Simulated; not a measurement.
Computed results, one entry a study.

**How much does Sb in Rh(111), 2x2 scatter?**

The cell holds 44 atoms: 43 Rh and 1 Sb. Its edges and angles: a = 5.378 Å, b = 5.378 Å, c = 24.203 Å, α = 86.8°, β = 93.2°, γ = 120.0°. It derives from Rh. Regions: lead, 24 atoms (24 Rh); scattering region, 20 atoms (19 Rh and 1 Sb). The structure is stacked along c, and the current runs across the ab planes.

```yaml
method: plane-wave DFT, PBE, PAW files; ballistic transport by layer matching (Landauer), zero bias; PAW set soft_1 (and 1 further level or step)
program: unnamed code
settings_of_one_run: cutoff 420 eV, 5×5×1 k-mesh, Fermi-Dirac occupations, smearing width 0.1 eV, face Rh(111), defect Sb, site substitutional, lateral cell 2x2, PAW set soft 1
cost: 1 run, 7.7 min in all on 4 threads of Arm Neoverse V1, shared host (the runs of this entry)
share_of_channels_that_pass_rigid: 0.647
area_resistance_rigid: 0.249 fΩ m²
resistivity_per_at_from_the_area_resistance_times_3_over_4_rigid: 3.41 µΩ cm
```

The plane of defects adds 0.25 fΩ m². Scaled to one atomic per cent that is 4.5 µΩ cm as it stands and 3.4 with the factor 3/4 for isotropic scattering on a spherical Fermi surface; with the reflection in place of the resistance taken as linear in the density it would be 2.2. These are rough estimates of the dilute value, not bounds. One Sb in each 2x2 cell reflects 35 % of the lead's channels.

[Logs are printed without paths, hosts, clocks, repeated set-up lines and the standing remarks that a program may print on its own settings, such as how far it seeks lower states.]

[Hosts, paths, dates, database ids (printed as entryN), source tags and the programs' standing remarks are cut or masked in the printed files.]
